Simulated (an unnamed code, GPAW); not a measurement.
# Geometry or basis: what sets the conductance of bicyclo[2.2.2]octane-1,4-dithiol between two Au chains, part 2 of 5

How well does bicyclo[2.2.2]octane-1,4-dithiol between two Au chains conduct once its atoms have relaxed, and how much do cheaper levels lose?

GPAW 26.7.0 and the unnamed code; unnamed-code plane waves; relaxation of the junction with the lead ends held; PAW set soft_1 (the session's first sound run).

So far. Step 2 (Relaxing the atoms): The relaxation lowered the energy of the cell by 1.39 eV.

## Step 3: Plane waves, PBE

Plane waves give the reference curve, free of the bias of atom-centred orbitals.

This step: unnamed-code plane waves; Landauer transmission by layers, zero bias; PAW set soft_1 (unnamed code).

input.yaml

```yaml
crystal:
  lattice:
    - [11.3858505943, 0.0, 0.0]
    - [0.0, 12.1832898042, 0.0]
    - [0.0, 0.0, 37.3823468769]
  atoms:
    - { symbol: Au, position: [0.5, 0.5, 0.0347757728] }
    - { symbol: Au, position: [0.5, 0.5, 0.1043273183] }
    - { symbol: Au, position: [0.5, 0.5, 0.1738788638] }
    - { symbol: Au, position: [0.5, 0.5, 0.2434304093] }
    - { symbol: Au, position: [0.5159352794, 0.5847710828, 0.3076238153] }
    - { symbol: Au, position: [0.4607286917, 0.51890267, 0.3717808698] }
    - { symbol: S, position: [0.3699261841, 0.5393545077, 0.4251395398] }
    - { symbol: H, position: [0.6291990671, 0.557496624, 0.4472873246] }
    - { symbol: H, position: [0.5579381901, 0.6824937788, 0.4574924871] }
    - { symbol: H, position: [0.5325919097, 0.3773305248, 0.4619400486] }
    - { symbol: C, position: [0.5711960855, 0.5978500797, 0.4667366216] }
    - { symbol: C, position: [0.4530647904, 0.5377356805, 0.4679664981] }
    - { symbol: C, position: [0.4731580245, 0.4190149946, 0.4806722328] }
    - { symbol: H, position: [0.3897023543, 0.373848375, 0.4803191153] }
    - { symbol: H, position: [0.355165546, 0.6809048839, 0.4855598839] }
    - { symbol: C, position: [0.3713732011, 0.5968423538, 0.4949265186] }
    - { symbol: H, position: [0.2858758798, 0.555079953, 0.4956675075] }
    - { symbol: H, position: [0.7133067154, 0.5553273537, 0.5041899683] }
    - { symbol: C, position: [0.6277759989, 0.5970295053, 0.5048831406] }
    - { symbol: H, position: [0.6438831109, 0.6812460526, 0.5141187607] }
    - { symbol: H, position: [0.6097119969, 0.3742458543, 0.5198289068] }
    - { symbol: C, position: [0.5262024622, 0.4193139116, 0.5194086142] }
    - { symbol: C, position: [0.5461483612, 0.5382219428, 0.5319250804] }
    - { symbol: C, position: [0.4279164982, 0.5982411006, 0.5330608721] }
    - { symbol: H, position: [0.4668103082, 0.3778369674, 0.5382013694] }
    - { symbol: H, position: [0.4410965998, 0.6830032035, 0.5421974392] }
    - { symbol: H, position: [0.3700039308, 0.5580710155, 0.5525758865] }
    - { symbol: S, position: [0.6293299683, 0.5410262365, 0.5747326685] }
    - { symbol: Au, position: [0.5401221661, 0.5194697989, 0.6282883758] }
    - { symbol: Au, position: [0.4824265136, 0.5839114026, 0.6923524957] }
    - { symbol: Au, position: [0.5, 0.5, 0.7565695907] }
    - { symbol: Au, position: [0.5, 0.5, 0.8261211362] }
    - { symbol: Au, position: [0.5, 0.5, 0.8956726817] }
    - { symbol: Au, position: [0.5, 0.5, 0.9652242272] }
kpoints:
  mp_grid: { grid: [1, 1, 2] }
hamiltonian:
  xc: pbe
  pseudopotentials: { kind: paw, paw: { folder: soft_1 } }
scf:
  occupations: { method: fermi_dirac, width: 0.1 }
output:
  transmission:
    leads: [[0, 1]]
    e_range: [-2, 2]
    de: 0.025
    kmesh: [1, 1]
    reduced_basis: true
  write_potential: true
  write_density: true
  volumetric_format: npy
```

Started as:

```sh
$ dft run input.yaml --threads 4 --pin off --max-ram 8192MiB --backend cpu --events-out ev --progress --plain --runs-dir out
```

Numbers of over 12 decimals in the logs are rounded to 6 here.

The log of the run:

```text
[...]
Crystal: 34 atoms, lattice volume = 5185.571 Å³
Basis set: ecut = 420 eV, 101343 PW (Γ)
Bands: 176, of which v1, the nominal top of the filled ones, is band 142 counted from 1 (141 counted from 0)
Symmetry: 1 space group operations
[...]
k-points: 2
[...]
SCF iter   1: F=—  HF=-161815.616019 eV  |F-HF|=—  |Δ(HF+E_count)|=         —  Δρ=2.60e-2  dr2=4.85e1  ethr=3.10e-3  ⟨swp⟩=8.0  Hψ=1524  notcnv=0  defer=27
[...]
SCF iter  15: F=-161802.080029 eV  HF=-161802.080029 eV  |F-HF|=2.68e-7  |Δ(HF+E_count)|=   8.59e-7  Δρ=9.45e-7  dr2=7.39e-8  ethr=3.52e-11  ⟨swp⟩=23.0  Hψ=2290  notcnv=0
SCF 1 converged in 15 iterations: F = -161802.080029 eV  dr2 = 7.39e-8
[...]
transmission: 6 of 57 steps passed
transmission: 12 of 57 steps passed
[...]
transmission: 57 of 57 steps passed
WARN: The output density's exchange-correlation potential varies sharply where the density is thin. Do not read a vacuum level from v_tot or v_xc, or from such a field of the output density. On a cell that repeats whose density bears no net charge and no dipole along the vacuum's axis use v_es (v_loc + v_h of the components); under efield.dipole_correction with no amplitude use v_es + v_field, which holds any externa [...]
SCF converged after 15 iterations
Free energy (F): -161802.080029 eV
[...]
Internal energy: -161801.560963 eV  (E = F + TS)
E sigma→0 (E₀):  -161801.820496 eV
Entropy (-TS):   -0.519066 eV (-15.267 meV/atom)
Fermi energy:    -4.748507 eV
[...]
--- Band table (eV) ---
  k-point 0: bands = [... 138 lower, -5.0284, -4.9800, -4.9522, -4.8530, -4.7795, -4.3589, -3.5519, -2.6103, ... 30 higher]
  k-point 1: bands = [... 138 lower, -4.9826, -4.9706, -4.9672, -4.9251, -4.7498, -4.3545, -3.5517, -2.6205, ... 30 higher]
--- Transmission ---
  basis      : 1215 plane waves across, 57 finite elements along
  points     : 1, standing for a mesh of 1 x 1
  filling    : by the input's occupations and mesh, since the crystals that have channels conduct as metals do. If one of these is a semiconductor, that mesh has misplaced its level
  energies   : 161 from -2.000000 to 2.000000 eV about the Fermi level, 0.025000 eV apart; the leads are filled to 0.000000 eV, and channels, transmission and decay are at 0.000000 eV
  crystal 0  : Au1, at the sites [0, 1], period 2.6000 Å, over 20.80 Å; its Hamiltonian steps by up to 42.2 meV: too much for a lead, lay more layers or, if its atoms are ordered, name the step of that order
    offset         : up to 0.0000 Å between an atom of the period and one for which it stands
    filled         : 93.9 meV over the level at which it is neutral
    channels       : 1.000000e0 a spin
    conductance    : 5.7538e13 S/m² at 300 K; may be off by some 0.0 % by where its bands' edges are placed, 68.4 % from the distance to neutral
  junction   : crystal 0 to crystal 0, 0.70 to 35.48 Å
    transmission   : 2.938598e-2 a spin
    conductance    : 4.9701e12 S/m² at 300 K (5.0401e12 on every other energy)
    error estimate : 1.4 % from the energy spacing and 0.0 % from band edges of the leads and from resonances (wavevectors taken as independent; lower de), 230.2 % from the steps of its leads' Hamiltonians or their offsets (lay more layers), 513.5 % from the distance to neutral
    resistance     : 1.8382e-1 Ω µm² beyond half of each lead's own
```

Wall time 3.1 h (4 threads of Intel Xeon 6975P-C (Granite Rapids), shared host); peak memory 5.7 GiB.

Numbers from this step:

```
free energy                                             : -161802.0800 eV
lead level                                              : 0 eV from the Fermi level
transmission at the Fermi level (one spin)              : 0.02939
open channels of the lead at the Fermi level (one spin) : 1
step of the potential along the lead                    : 42.2 meV
offset of the lead                                      : 0 Å
filling of the lead less its bulk value, in size        : 93.9 meV
conductance                                             : 0.08898 G₀
```

One spin. Table of transmission, zone mean by energy, zero at the Fermi level:

| energy (eV) | transmission, zone mean |
| --- | --- |
| -2.000 | 1.05 |
| -1.900 | 0.759 |
| -1.825 | 1.000 |
| -1.800 | 0.844 |
| -1.700 | 0.0571 |
| -1.600 | 0.0234 |
| -1.500 | 0.0107 |
| -1.450 | 0.680 |
| -1.400 | 0.312 |
| -1.300 | 0.541 |
| -1.200 | 0.311 |
| -1.125 | 0.534 |
| -1.100 | 0.411 |
| -1.000 | 0.113 |
| -0.900 | 0.167 |
| -0.800 | 0.0881 |
| -0.700 | 0.0288 |
| -0.600 | 0.0105 |
| -0.500 | 0.00705 |
| -0.400 | 0.0320 |
| -0.300 | 0.310 |
| -0.200 | 0.842 |
| -0.175 | 0.847 |
| -0.100 | 0.715 |
| 0.000 | 0.0294 |
| 0.100 | 6.4e-4 |
| 0.200 | 1.3e-5 |
| 0.300 | 1.0e-4 |
| 0.400 | 1.2e-4 |
| 0.500 | 9.4e-5 |
| 0.600 | 6.6e-5 |
| 0.700 | 4.2e-5 |
| 0.800 | 2.4e-5 |
| 0.900 | 1.2e-5 |
| 1.000 | 4.5e-6 |
| 1.100 | 6.4e-7 |
| 1.200 | 2.4e-7 |
| 1.300 | 3.2e-6 |
| 1.400 | 9.8e-6 |
| 1.500 | 2.1e-5 |
| 1.600 | 3.7e-5 |
| 1.700 | 6.1e-5 |
| 1.800 | 9.4e-5 |
| 1.900 | 1.4e-4 |
| 2.000 | 2.1e-4 |

One spin. Open channels, zone mean against energy, zero at the Fermi level:

| energy (eV) | open channels, zone mean |
| --- | --- |
| -2.000 | 3 |
| -1.800 | 3 |
| -1.600 | 3 |
| -1.400 | 5 |
| -1.200 | 5 |
| -1.000 | 6 |
| -0.800 | 4 |
| -0.600 | 4 |
| -0.400 | 4 |
| -0.200 | 3 |
| 0.000 | 1 |
| 0.200 | 1 |
| 0.400 | 1 |
| 0.600 | 1 |
| 0.800 | 1 |
| 1.000 | 1 |
| 1.200 | 1 |
| 1.400 | 1 |
| 1.600 | 1 |
| 1.800 | 1 |
| 2.000 | 1 |

Crystal 0, spin -, k parallel (0, 0); distinct values, listed up to 1.5 1/Å. Im kz of the slowest decaying states against energy, zero at the Fermi level:

| energy (eV) | decay 1 (Å⁻¹) | decay 2 (Å⁻¹) | decay 3 (Å⁻¹) | decay 4 (Å⁻¹) |
| --- | --- | --- | --- | --- |
| -2.0000 | 0.627 | 0.717 | 1.43 | 1.43 |
| -1.7500 | 0.538 | 0.554 | 1.40 | 1.41 |
| -1.5000 | 0.247 | 0.247 | 0.426 | 1.38 |
| -1.2500 | 0.265 | 1.36 | 1.36 | 1.39 |
| -1.0000 | 1.33 | 1.34 | 1.37 | 1.44 |
| -0.7500 | 0.387 | 0.387 | 1.31 | 1.31 |
| -0.5000 | 0.582 | 1.29 | 1.29 | 1.32 |
| -0.2500 | 0.700 | 1.26 | 1.27 | 1.29 |
| 0.0000 | 0.119 | 0.120 | 0.246 | 0.785 |
| 0.2500 | 0.209 | 0.209 | 0.355 | 0.851 |
| 0.5000 | 0.262 | 0.262 | 0.435 | 0.904 |
| 0.7500 | 0.299 | 0.299 | 0.497 | 0.948 |
| 1.0000 | 0.326 | 0.326 | 0.547 | 0.985 |
| 1.2500 | 0.345 | 0.345 | 0.590 | 1.02 |
| 1.5000 | 0.358 | 0.358 | 0.625 | 1.04 |
| 1.7500 | 0.366 | 0.366 | 0.656 | 1.05 |
| 2.0000 | 0.369 | 0.369 | 0.682 | 1.03 |

Crystal 0, spin -, k parallel (0, 0). Table of Re kz of states that move upwards by energy, zero at the Fermi level:

| energy (eV) | channel 1 (Å⁻¹) | channel 2 (Å⁻¹) | channel 3 (Å⁻¹) | channel 4 (Å⁻¹) | channel 5 (Å⁻¹) | channel 6 (Å⁻¹) |
| --- | --- | --- | --- | --- | --- | --- |
| -2.000 | -0.695 | -0.695 | 0.643 | - | - | - |
| -1.800 | -0.631 | -0.630 | 0.671 | - | - | - |
| -1.600 | -0.570 | -0.570 | 0.700 | - | - | - |
| -1.400 | -0.512 | -0.512 | 0.234 | 0.234 | 0.731 | - |
| -1.200 | -0.456 | -0.455 | 0.582 | 0.582 | 0.765 | - |
| -1.000 | -0.399 | -0.398 | 0.209 | 0.804 | 0.890 | 0.890 |
| -0.800 | -0.340 | -0.340 | 0.368 | 0.852 | - | - |
| -0.600 | -0.278 | -0.278 | 0.474 | 0.914 | - | - |
| -0.400 | -0.208 | -0.208 | 0.556 | 1.00 | - | - |
| -0.200 | -0.114 | -0.113 | 0.620 | - | - | - |
| 0.000 | 0.671 | - | - | - | - | - |
| 0.200 | 0.713 | - | - | - | - | - |
| 0.400 | 0.747 | - | - | - | - | - |
| 0.600 | 0.777 | - | - | - | - | - |
| 0.800 | 0.804 | - | - | - | - | - |
| 1.000 | 0.828 | - | - | - | - | - |
| 1.200 | 0.851 | - | - | - | - | - |
| 1.400 | 0.872 | - | - | - | - | - |
| 1.600 | 0.893 | - | - | - | - | - |
| 1.800 | 0.912 | - | - | - | - | - |
| 2.000 | 0.931 | - | - | - | - | - |

The electrostatic potential energy of an electron (with the applied field's), less the Fermi level, planar mean oscillates, so the rows of the table below give means over windows of 2.54 Å about each position, cut where the curve ends. Its first 14 maxima inside the range that stand out by 2 % of the span (Å: eV): 2.5: 6.14, 5.2: 6.10, 7.8: 6.04, 10.3: 5.83, 12.7: 5.67, 15.0: 5.43, 16.6: 4.84, 19.1: 3.68, 20.8: 4.84, 22.4: 5.44, 24.7: 5.67, 27.1: 5.83, 29.6: 6.04, 32.1: 6.10. Its first 14 minima: 1.3: 5.23, 3.9: 5.20, 6.6: 5.18, 9.1: 5.04, 11.5: 4.91, 13.9: 4.72, 16.1: 4.76, 17.8: 3.59, 19.6: 3.58, 21.2: 4.76, 23.5: 4.72, 25.9: 4.91, 28.3: 5.04, 30.8: 5.18.

Table of electrostatic potential energy of an electron (with the applied field's), less the Fermi level, planar mean by z; means over each step:

| z (Å) | electrostatic potential energy of an electron (with the applied field's), less the Fermi level, planar mean (eV) |
| --- | --- |
| 1.27 | 5.68 |
| 3.81 | 5.66 |
| 6.35 | 5.62 |
| 8.89 | 5.51 |
| 11.43 | 5.35 |
| 13.97 | 5.14 |
| 16.51 | 4.52 |
| 19.05 | 3.68 |
| 21.59 | 4.96 |
| 24.13 | 5.18 |
| 26.67 | 5.36 |
| 29.21 | 5.57 |
| 31.75 | 5.65 |
| 34.29 | 5.68 |
| 36.83 | 5.55 |

The valence density, planar mean oscillates, so the rows of the table below give means over windows of 2.54 Å about each position, cut where the curve ends. Its maxima inside the range that stand out by 2 % of the span (Å: e/Å³): 1.3: 0.124, 3.9: 0.124, 6.4: 0.123, 9.1: 0.124, 11.5: 0.125, 13.9: 0.125, 17.9: 0.0888, 19.4: 0.0886, 23.5: 0.125, 25.9: 0.125, 28.3: 0.124, 31.0: 0.123, 33.5: 0.124, 36.0: 0.124. Its minima: 2.5: 0.00902, 5.2: 0.00883, 7.8: 0.00895, 10.3: 0.0114, 12.7: 0.0115, 15.0: 0.0183, 18.7: 0.0837, 22.4: 0.0181, 24.7: 0.0115, 27.1: 0.0114, 29.6: 0.00894, 32.1: 0.00883, 34.8: 0.00902.

Table of valence density, planar mean by z; means over each step:

| z (Å) | valence density, planar mean (e/Å³) |
| --- | --- |
| 1.27 | 0.0537 |
| 3.81 | 0.0537 |
| 6.35 | 0.0538 |
| 8.89 | 0.0539 |
| 11.43 | 0.0547 |
| 13.97 | 0.0560 |
| 16.51 | 0.0462 |
| 19.05 | 0.0840 |
| 21.59 | 0.0309 |
| 24.13 | 0.0571 |
| 26.67 | 0.0582 |
| 29.21 | 0.0520 |
| 31.75 | 0.0522 |
| 34.29 | 0.0524 |
| 36.83 | 0.0706 |

The largest of the program's own error estimates on the conductance is 514 %. T at the Fermi level is 0.0294; the potential still steps by 42.2 meV from one lead period to the next, more than the program accepts for a lead, so the cell is too short for a firm reference, and the program's own error estimates apply.

[end of part 2 of 5]

[Logs are printed without paths, hosts, clocks, repeated set-up lines and the standing remarks that a program may print on its own settings, such as how far it seeks lower states.]

[Hosts, paths, dates, database ids (printed as entryN), source tags and the programs' standing remarks are cut or masked in the printed files.]
